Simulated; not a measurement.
**Barriers and T(E) in SiC/AlN/Hf**

Wanted: barrier heights, local density of states and T(E) for SiC/AlN/Hf. The semiconductor is SiC zinc blende(111), undoped, with its far face capped by hydrogen, and the metal is Hf hcp(0001), with AlN zinc blende(111) between them (whole bilayers). After relaxation the nearest pair at the metal is Hf–Al at 3.23 Å, at a slant. The common net has a side of 3.104 Å, which strains the semiconductor by +0.2 %, the layer between by -0.2 % and the metal by -3.0 %, against typed lattice constants near PBE's. The first steps treat the bulk crystals alone.

Program: an electronic-structure code. Level of theory: PBE DFT, plane waves, PAW files, in the first sound run; inputs show where later runs differ. Results are calculated unless marked as measured.

## (1) The structure

Symmetry: R3m, No. 160, trigonal system. The conventional cell has a = 3.104 Å, b = 3.104 Å, c = 7.575 Å, α = 90.00°, β = 90.00°, γ = 120.00°. Nearest to Si lie 4 C at 1.89 to 1.90 Å. Nearest to C lie 4 Si at 1.89 to 1.90 Å. Farther neighbours are not listed.

As a file:

```cif
data_structure
_symmetry_space_group_name_H-M 'P 1'
_symmetry_Int_Tables_number 1
_cell_length_a 3.1040
_cell_length_b 3.1040
_cell_length_c 7.5746
_cell_angle_alpha 90.000
_cell_angle_beta 90.000
_cell_angle_gamma 120.000
_cell_volume 63.20
loop_
_atom_site_label
_atom_site_type_symbol
_atom_site_fract_x
_atom_site_fract_y
_atom_site_fract_z
_atom_site_occupancy
Si1 Si 0.00000 0.00000 0.00000 1
C2 C 0.00000 0.00000 0.25000 1
Si3 Si 0.33333 0.66667 0.33333 1
C4 C 0.33333 0.66667 0.58333 1
Si5 Si 0.66667 0.33333 0.66667 1
C6 C 0.66667 0.33333 0.91667 1
```

## (2) Layer spacing of the electrode, 6 atoms, electrode SiC zinc blende(111)

The electrode is held to the junction's net and relaxed along the normal; its spacing is used for the ideal lead layers.

Contents of input.yaml:

```yaml
crystal:
  lattice:
    - [3.104, 0.0, 0.0]
    - [-1.552, 2.6881428533, 0.0]
    - [0.0, 0.0, 7.574599]
  atoms:
    - { symbol: Si, position: [0.0, 0.0, 0.0] }
    - { symbol: C, position: [0.0, 0.0, 0.25] }
    - { symbol: Si, position: [0.3333333333, 0.6666666667, 0.3333333333] }
    - { symbol: C, position: [0.3333333333, 0.6666666667, 0.5833333333] }
    - { symbol: Si, position: [0.6666666667, 0.3333333333, 0.6666666667] }
    - { symbol: C, position: [0.6666666667, 0.3333333333, 0.9166666667] }
kpoints:
  mp_grid: { grid: [12, 12, 4] }
scf:
  occupations: { method: fermi_dirac, width: 0.1 }
  max_iter: 150
hamiltonian:
  xc: pbe
relax:
  f_tol: 0.01
  max_steps: 40
  cell: { fix: [a, b, angles] }
```

Started as:

```console
$ dft run input.yaml --threads 4 --pin off --max-ram 16384MiB --backend cpu --events-out ev --progress --plain --runs-dir out
```

Numbers of over 12 decimals in the logs are rounded to 6 here.

Output:

```text
Engine: dft, aarch64-unknown-linux-gnu
Pseudopotentials: kind: paw
Pseudopotential: Si, paw, valence charge 4, recommended cutoff 420 eV (normal), Si.paw
Pseudopotential: C, paw, valence charge 4, recommended cutoff 420 eV (normal), C.paw
Functional definition: PBE
  parameter kappa = 0.804
  parameter beta = 0.066725
  exchange = pbe_x(kappa = kappa, mu = beta*pi^2/3)
  correlation = pbe_c(beta = beta)
Crystal: 6 atoms, lattice volume = 63.202 Å³
Basis set: ecut = 420 eV, 1249 PW (Γ), exchange–correlation on 48×48×108 points (8 copies of the dense FFT grid, shifted against one another)
Bands: 18, of which v1, the nominal top of the filled ones, is band 12 counted from 1 (11 counted from 0)
Symmetry: 18 space group operations
Space group: R3m (ITA 160), of the structure as read, at distance tolerance 4.0e-5 Å
k-points: 69 of 576 (time reversal used)
Non-local potential: Si, projectors of the file, l = 0: 2, l = 1: 2, l = 2: 2
Non-local potential: C, projectors of the file, l = 0: 2, l = 1: 2, l = 2: 1
PAW form: soft (Blöchl's): semilocal exchange-correlation on the pseudo side does not see the compensation charge
PAW one-centre angular grid: Si, 110 points (default); XC on 64 Gauss nodes
PAW one-centre angular grid: C, 110 points (default); XC on 64 Gauss nodes
Initial density: superposition of atomic densities (neutral atoms: chi_scale 0, normalization atom), corrected by the library's trained network
Initial wavefunctions: pseudopotential atomic-orbital guess
Functional: x = pbe(κ = 0.804, μ = 0.219515), c = pbe(β = 0.066725)
SCF iter   1: F=—  HF=-2661.479238 eV  |F-HF|=—  |Δ(HF+E_count)|=         —  Δρ=2.41e-3  dr2=3.92e-3  ethr=1.77e-3  ⟨swp⟩=5.8  Hψ=7145  notcnv=0
preconditioner: auto → none  [insulator: Δε(μ)=1.336 eV  Ē_g=11.832 eV  σ=0.100 eV  W_gap=1.00  n_scr=4 (ndim 8)  ℏωp=22.9 eV  f_vac=0.000  D(μ)=0.00/eV (n_scr^D=0)  ε∞_Penn≈4.7]
SCF iter   2: F=—  HF=-2661.479205 eV  |F-HF|=—  |Δ(HF+E_count)|=   3.32e-5  Δρ=5.54e-4  dr2=5.97e-5  ethr=1.63e-5  ⟨swp⟩=2.3  Hψ=2599  notcnv=0
SCF iter   3: F=—  HF=-2661.479366 eV  |F-HF|=—  |Δ(HF+E_count)|=   1.61e-4  Δρ=2.58e-4  dr2=1.22e-5  ethr=2.49e-7  ⟨swp⟩=2.8  Hψ=1994  notcnv=0
iter 4 did not close the SCF: its close was put off for the readings that it lacked (scf_convergence_deferred on its scf_iter line)
SCF iter   4: F=-2661.479412 eV  HF=-2661.479412 eV  |F-HF|=1.92e-7  |Δ(HF+E_count)|=   4.62e-5  Δρ=1.37e-5  dr2=5.27e-8  ethr=5.10e-8  ⟨swp⟩=2.0  Hψ=1944  notcnv=0
iter 5 did not close the SCF: its close was put off for the readings that it lacked (scf_convergence_deferred on its scf_iter line)
SCF iter   5: F=-2661.479412 eV  HF=-2661.479412 eV  |F-HF|=7.80e-10  |Δ(HF+E_count)|=   2.17e-7  Δρ=1.49e-6  dr2=8.94e-10  ethr=2.20e-10  ⟨swp⟩=2.0  Hψ=1973  notcnv=0
SCF iter   6: F=-2661.479412 eV  HF=-2661.479412 eV  |F-HF|=2.91e-11  |Δ(HF+E_count)|=  9.09e-10  Δρ=2.19e-7  dr2=1.73e-11  ethr=3.73e-12  ⟨swp⟩=1.4  Hψ=3481  notcnv=0
SCF 1 converged in 6 iterations: F = -2661.479412 eV  dr2 = 1.73e-11
  greatest PAW one-centre occupation: 0.643 electrons in one spin orbital (limit 2), on the C atom at site 5 (counted from 0), in its partial waves of l = 0
relax step   1: F+E_penalty+E_count = -2661.47941226 eV  Δ(F+E_penalty+E_count) = +0.000e0 eV  max|allowed force component| = 3.297e-2 eV/Å  Δτ_max = 0.0000 Å  P = -0.643 GPa  Ω = 63.202 Å³  fix = [a, b, alpha, beta, gamma]  reactions: a -1.300, b -1.300 GPa  (6 SCF iters, dr2 threshold 1.00e-7 eV, accepted)
Crystal: 6 atoms, lattice volume = 63.246 Å³
Initial density: handed on by an earlier stage of this run
Initial wavefunctions: those handed on with the density
iter 1 solved again at ethr=1.18e-7 eV; its pass at ethr=3.10e-3 eV (dr2=2.83e-5 eV) is discarded
SCF iter   1: F=—  HF=-2661.479454 eV  |F-HF|=—  |Δ(HF+E_count)|=         —  Δρ=2.10e-4  dr2=3.05e-5  ethr=1.18e-7  ⟨swp⟩=2.8  Hψ=6958  notcnv=0
preconditioner: auto → none  [insulator: Δε(μ)=1.362 eV  Ē_g=11.836 eV  σ=0.100 eV  W_gap=1.00  n_scr=4 (ndim 8)  ℏωp=22.9 eV  f_vac=0.000  D(μ)=0.00/eV (n_scr^D=0)  ε∞_Penn≈4.7]
SCF iter   2: F=—  HF=-2661.479466 eV  |F-HF|=—  |Δ(HF+E_count)|=   1.20e-5  Δρ=5.14e-5  dr2=1.26e-6  ethr=1.18e-7  ⟨swp⟩=2.1  Hψ=1887  notcnv=0
iter 3 did not close the SCF: its close was put off for the readings that it lacked (scf_convergence_deferred on its scf_iter line)
SCF iter   3: F=-2661.479465 eV  HF=-2661.479465 eV  |F-HF|=4.11e-10  |Δ(HF+E_count)|=   3.27e-7  Δρ=1.40e-5  dr2=6.36e-8  ethr=5.26e-9  ⟨swp⟩=2.5  Hψ=2127  notcnv=0
iter 4 did not close the SCF: its close was put off for the readings that it lacked (scf_convergence_deferred on its scf_iter line)
SCF iter   4: F=-2661.479465 eV  HF=-2661.479465 eV  |F-HF|=1.09e-9  |Δ(HF+E_count)|=   4.88e-9  Δρ=2.30e-6  dr2=1.34e-9  ethr=2.65e-10  ⟨swp⟩=2.0  Hψ=2070  notcnv=0
iter 5 did not close the SCF: its close was put off for the readings that it lacked (scf_convergence_deferred on its scf_iter line)
SCF iter   5: F=-2661.479465 eV  HF=-2661.479465 eV  |F-HF|=2.96e-11  |Δ(HF+E_count)|=   1.19e-9  Δρ=2.81e-7  dr2=2.70e-11  ethr=5.57e-12  ⟨swp⟩=2.5  Hψ=2028  notcnv=0
SCF iter   6: F=-2661.479465 eV  HF=-2661.479465 eV  |F-HF|=1.36e-12  |Δ(HF+E_count)|=  3.59e-11  Δρ=4.49e-8  dr2=5.85e-13  ethr=1.00e-12  ⟨swp⟩=1.0  Hψ=2760  notcnv=0
SCF 2 converged in 6 iterations: F = -2661.479465 eV  dr2 = 5.85e-13
relax step   2: F+E_penalty+E_count = -2661.47946532 eV  Δ(F+E_penalty+E_count) = -5.305e-5 eV  max|allowed force component| = 2.638e-2 eV/Å  Δτ_max = 0.0000 Å  P = -0.792 GPa  Ω = 63.246 Å³  energy of the carried Pulay correction = -7.730e-5 eV  fix = [a, b, alpha, beta, gamma]  reactions: a -1.325, b -1.325 GPa  (6 SCF iters, dr2 threshold 6.00e-7 eV, accepted)
Crystal: 6 atoms, lattice volume = 63.262 Å³
iter 1 solved again at ethr=7.63e-8 eV; its pass at ethr=3.10e-3 eV (dr2=1.83e-5 eV) is discarded
SCF iter   1: F=—  HF=-2661.479488 eV  |F-HF|=—  |Δ(HF+E_count)|=         —  Δρ=1.90e-4  dr2=2.10e-5  ethr=7.63e-8  ⟨swp⟩=2.7  Hψ=6840  notcnv=0
preconditioner: auto → none  [insulator: Δε(μ)=1.358 eV  Ē_g=11.834 eV  σ=0.100 eV  W_gap=1.00  n_scr=4 (ndim 8)  ℏωp=22.9 eV  f_vac=0.000  D(μ)=0.00/eV (n_scr^D=0)  ε∞_Penn≈4.7]
SCF iter   2: F=—  HF=-2661.479504 eV  |F-HF|=—  |Δ(HF+E_count)|=   1.64e-5  Δρ=5.46e-5  dr2=1.26e-6  ethr=7.63e-8  ⟨swp⟩=2.4  Hψ=1956  notcnv=0
iter 3 did not close the SCF: its close was put off for the readings that it lacked (scf_convergence_deferred on its scf_iter line)
SCF iter   3: F=-2661.479504 eV  HF=-2661.479504 eV  |F-HF|=1.91e-9  |Δ(HF+E_count)|=   3.83e-7  Δρ=1.19e-5  dr2=3.87e-8  ethr=5.23e-9  ⟨swp⟩=2.7  Hψ=2033  notcnv=0
iter 4 did not close the SCF: its close was put off for the readings that it lacked (scf_convergence_deferred on its scf_iter line)
SCF iter   4: F=-2661.479504 eV  HF=-2661.479504 eV  |F-HF|=6.06e-10  |Δ(HF+E_count)|=   3.97e-9  Δρ=1.82e-6  dr2=1.49e-9  ethr=1.61e-10  ⟨swp⟩=2.1  Hψ=1993  notcnv=0
iter 5 did not close the SCF: its close was put off for the readings that it lacked (scf_convergence_deferred on its scf_iter line)
SCF iter   5: F=-2661.479504 eV  HF=-2661.479504 eV  |F-HF|=5.46e-12  |Δ(HF+E_count)|=  1.18e-10  Δρ=1.86e-7  dr2=1.18e-11  ethr=6.21e-12  ⟨swp⟩=2.0  Hψ=1878  notcnv=0
SCF iter   6: F=-2661.479504 eV  HF=-2661.479504 eV  |F-HF|=4.55e-13  |Δ(HF+E_count)|=  7.73e-12  Δρ=3.29e-8  dr2=2.42e-13  ethr=1.00e-12  ⟨swp⟩=1.0  Hψ=2760  notcnv=0
SCF 3 converged in 6 iterations: F = -2661.479504 eV  dr2 = 2.42e-13
relax step   3: F+E_penalty+E_count = -2661.47950358 eV  Δ(F+E_penalty+E_count) = -3.826e-5 eV  max|allowed force component| = 2.114e-3 eV/Å  Δτ_max = 0.0006 Å  P = -0.848 GPa  Ω = 63.262 Å³  energy of the carried Pulay correction = -1.060e-4 eV  fix = [a, b, alpha, beta, gamma]  reactions: a -1.297, b -1.297 GPa  (6 SCF iters, dr2 threshold 1.90e-7 eV, accepted)
[...]
relax step   4: F+E_penalty+E_count = -2661.47962804 eV  Δ(F+E_penalty+E_count) = -1.245e-4 eV  max|allowed force component| = 2.117e-3 eV/Å  Δτ_max = 0.0000 Å  P = -0.845 GPa  Ω = 63.262 Å³  fix = [a, b, alpha, beta, gamma]  reactions: a -1.296, b -1.296 GPa  stress off target by 5.60e-2 GPa on what of the cell is left free  SCF on the basis re-selected at this cell (its energy is not comparable with the rows above)  (8 SCF iters)
[...]
relax step   5: F+E_penalty+E_count = -2661.47961919 eV  Δ(F+E_penalty+E_count) = +8.844e-6 eV  max|allowed force component| = 4.043e-6 eV/Å  Δτ_max = 0.0000 Å  P = -0.864 GPa  Ω = 63.268 Å³  energy of the carried Pulay correction = -1.007e-5 eV  fix = [a, b, alpha, beta, gamma]  reactions: a -1.297, b -1.297 GPa  (7 SCF iters, dr2 threshold 7.83e-9 eV, accepted)
iter 1 solved again at ethr=8.09e-8 eV; its pass at ethr=3.10e-3 eV (dr2=1.94e-5 eV) is discarded
SCF iter   1: F=—  HF=-2661.479595 eV  |F-HF|=—  |Δ(HF+E_count)|=         —  Δρ=4.04e-6  dr2=4.59e-9  ethr=8.09e-8  ⟨swp⟩=3.0  Hψ=10484  notcnv=0
eigensolver tolerance schedule: the retry pair's looser diagonalisation over-reported the residual by 4227.67 of it (diagonalisation noise at 0.12 of the residual, at the tolerance the schedule requests for it); recorded, not acted on — ethr = c·dr2/N_el stays at c = 1.0e-1
preconditioner: auto → none  [insulator: Δε(μ)=1.360 eV  Ē_g=11.834 eV  σ=0.100 eV  W_gap=1.00  n_scr=4 (ndim 8)  ℏωp=22.9 eV  f_vac=0.000  D(μ)=0.00/eV (n_scr^D=0)  ε∞_Penn≈4.7]
SCF iter   2: F=—  HF=-2661.479619 eV  |F-HF|=—  |Δ(HF+E_count)|=   2.46e-5  Δρ=2.21e-6  dr2=1.74e-9  ethr=1.91e-11  ⟨swp⟩=3.0  Hψ=2822  notcnv=0
SCF iter   3: F=—  HF=-2661.479619 eV  |F-HF|=—  |Δ(HF+E_count)|=  2.03e-10  Δρ=1.42e-6  dr2=6.36e-10  ethr=7.23e-12  ⟨swp⟩=1.0  Hψ=1242  notcnv=0
SCF iter   4: F=—  HF=-2661.479619 eV  |F-HF|=—  |Δ(HF+E_count)|=  4.09e-11  Δρ=9.11e-7  dr2=2.39e-10  ethr=2.65e-12  ⟨swp⟩=1.0  Hψ=1242  notcnv=0
SCF iter   5: F=—  HF=-2661.479619 eV  |F-HF|=—  |Δ(HF+E_count)|=  1.36e-12  Δρ=6.93e-7  dr2=1.35e-10  ethr=1.00e-12  ⟨swp⟩=1.0  Hψ=1242  notcnv=0
SCF iter   6: F=—  HF=-2661.479619 eV  |F-HF|=—  |Δ(HF+E_count)|=  2.27e-12  Δρ=5.32e-7  dr2=7.95e-11  ethr=1.00e-12  ⟨swp⟩=1.0  Hψ=1242  notcnv=0
iter 7 did not close the SCF: its close was put off for the readings that it lacked (scf_convergence_deferred on its scf_iter line)
SCF iter   7: F=-2661.479619 eV  HF=-2661.479619 eV  |F-HF|=2.27e-12  |Δ(HF+E_count)|=  2.27e-12  Δρ=2.84e-7  dr2=2.27e-11  ethr=1.00e-12  ⟨swp⟩=1.0  Hψ=1242  notcnv=0
iter 8 did not close the SCF: its close was put off for the readings that it lacked (scf_convergence_deferred on its scf_iter line)
SCF iter   8: F=-2661.479619 eV  HF=-2661.479619 eV  |F-HF|=0.00e0  |Δ(HF+E_count)|=  4.55e-13  Δρ=1.03e-7  dr2=2.99e-12  ethr=1.00e-12  ⟨swp⟩=1.0  Hψ=1242  notcnv=0
iter 9 did not close the SCF: its close was put off for the readings that it lacked (scf_convergence_deferred on its scf_iter line)
SCF iter   9: F=-2661.479619 eV  HF=-2661.479619 eV  |F-HF|=0.00e0  |Δ(HF+E_count)|=    0.00e0  Δρ=3.63e-8  dr2=3.62e-13  ethr=1.00e-12  ⟨swp⟩=1.0  Hψ=1242  notcnv=0
iter 10 did not close the SCF: its close was put off for the readings that it lacked (scf_convergence_deferred on its scf_iter line)
SCF iter  10: F=-2661.479619 eV  HF=-2661.479619 eV  |F-HF|=0.00e0  |Δ(HF+E_count)|=  4.55e-13  Δρ=3.67e-10  dr2=8.08e-17  ethr=1.00e-12  ⟨swp⟩=1.0  Hψ=1242  notcnv=0
SCF iter  11: F=-2661.479619 eV  HF=-2661.479619 eV  |F-HF|=4.55e-13  |Δ(HF+E_count)|=    0.00e0  Δρ=3.93e-10  dr2=7.83e-17  ethr=1.00e-12  ⟨swp⟩=1.0  Hψ=2762  notcnv=0
SCF 6 converged in 11 iterations: F = -2661.479619 eV  dr2 = 7.83e-17
relax step   6: F+E_penalty+E_count = -2661.47961919 eV  Δ(F+E_penalty+E_count) = +1.819e-12 eV  max|allowed force component| = 4.033e-6 eV/Å  Δτ_max = 0.0000 Å  P = -0.864 GPa  Ω = 63.268 Å³  fix = [a, b, alpha, beta, gamma]  reactions: a -1.297, b -1.297 GPa  stress off target by 7.14e-4 GPa on what of the cell is left free  SCF on the basis re-selected at this cell (its energy is not comparable with the rows above)  (11 SCF iters)
basis re-selected at this cell: Δ(F+E_penalty+E_count) = +1.819e-12 eV, ΔP = +0.000 GPa vs the last step (what re-selecting the basis moved, of the pressure what is left beyond the Pulay correction that the steps carried, after the strain that the cell walked since its last selection, with what the two solves' SCF thresholds leave and, on support functions, any second-order correction that the steps lacked; it is no  [...]
SCF converged after 11 iterations
Free energy (F): -2661.479619 eV
Harris-Foulkes:  -2661.479619 eV  (|F-HF|=4.55e-13)
Internal energy: -2661.479565 eV  (E = F + TS)
E sigma→0 (E₀):  -2661.479592 eV
Entropy (-TS):   -0.000054 eV (-0.009 meV/atom)
Fermi energy:    10.023106 eV
--- Per-component energies (eV) ---
  E_band       = 81.552984
  E_kinetic    = 404.093395
  E_local      = -316.698574  (includes V_loc(G=0)·N_el)
  E_nonlocal   = 154.844029
  E_hartree    = 96.731563
  E_xc         = -315.493054
  E_vxc        = -326.785641  (∫ρ·V_xc dr)
  E_paw        = -1836.006010  (= ΣΔE_a)
  E_vpaw       = -27.363387  (= ΣTr[D̂ρ^β])
  E_aug_tail   = 0.000035  (compensation charges beyond the density's cutoff)
  E_ewald      = -848.950949
  E_smearing   = -0.000054  (= −TS)
  E_closure    = 0.000000  (closes the sum)
  Σ components = -2661.479619   (vs F -2661.479619, Δ=0.00e0)
--- Forces (eV/Å), atoms counted from 1 ---
  atom   1  Si     0.00000000     0.00000000    -0.00000399
  atom   2  C     -0.00000000    -0.00000000     0.00000408
  atom   3  Si     0.00000000     0.00000000    -0.00000399
  atom   4  C      0.00000000    -0.00000000     0.00000408
  atom   5  Si     0.00000000     0.00000000    -0.00000399
  atom   6  C     -0.00000000    -0.00000000     0.00000408
  max |Σ_I F_I| component: 2.53e-7 eV/Å
--- Stress (GPa, compression-positive) ---
       -1.296626       0.000000       0.000000
       -0.000000      -1.296626      -0.000000
        0.000000      -0.000000       0.000714
  P = ⅓ Tr σ = -0.8642 GPa (-8.642 kbar)
--- Relaxed structure (4 steps of the walk, 4 accepted, 2 SCFs on fresh bases) ---
  F+E_penalty+E_count = -2661.47961919 eV   max|allowed force component| = 4.033e-6 eV/Å   (the final SCF, on the basis selected at the relaxed cell)
  cell:  # Å, volume = 63.2680 Å³
    - [3.104000, 0, 0]
    - [-1.552000, 2.688143, 0]
    - [0, 0, 7.582462]
  atoms:
    - { symbol: Si, position: [0, 0, -8.380453960726817e-5] }
    - { symbol: C, position: [0, 0, 0.250084] }
    - { symbol: Si, position: [0.333333, 0.666667, 0.333250] }
    - { symbol: C, position: [0.333333, 0.666667, 0.583417] }
    - { symbol: Si, position: [0.666667, 0.333333, 0.666583] }
    - { symbol: C, position: [0.666667, 0.333333, 0.916750] }
```

Wall time 12 s (4 threads of Arm Neoverse V1, shared host); peak memory 0.43 GiB.

Relaxation path:

```csv
step,energy less that of the first step (eV),largest force component (eV/Å),pressure (GPa),volume (Å³)
1,0.0000,0.0330,-0.64,63.20
2,-0.0001,0.0264,-0.79,63.25
3,-0.0001,0.0021,-0.85,63.26
4*,-0.0002,0.0021,-0.85,63.26
5,-0.0002,0.0000,-0.86,63.27
6*,-0.0002,0.0000,-0.86,63.27
```

Relaxation steps marked * repeat the geometry before them on a plane-wave basis chosen anew for their cell, so energy and pressure can jump there.

Forces are held to the 18 operations that the run works with; a distortion that breaks them can't arise in this run.

```csv
cell as run,before,after,change
a (Å),3.104,3.104,-0.0 %
b (Å),3.104,3.104,-0.0 %
c (Å),7.575,7.582,+0.1 %
volume (Å³/atom),10.53,10.54,+0.1 %
```

The relaxed structure:

```xyz
6
Lattice="3.1040 0.0000 0.0000 -1.5520 2.6881 0.0000 0.0000 0.0000 7.5825" Properties=species:S:1:pos:R:3 pbc="T T T"
Si    0.0000    0.0000   -0.0006
C     0.0000    0.0000    1.8963
Si    0.0000    1.7921    2.5269
C     0.0000    1.7921    4.4237
Si    1.5520    0.8960    5.0543
C     1.5520    0.8960    6.9512
```

Numbers from this step:

| Item | Value |
| --- | --- |
| free energy | -2661.4796 eV |
| Fermi energy | 10.02 eV |
| pressure | -0.8642 GPa |

[end of part 1 of 5]

[Logs are printed without paths, hosts, clocks, repeated set-up lines and the standing remarks that a program may print on its own settings, such as how far it seeks lower states.]

[Hosts, paths, dates, database ids (printed as entryN), source tags and the programs' standing remarks are cut or masked in the printed files.]
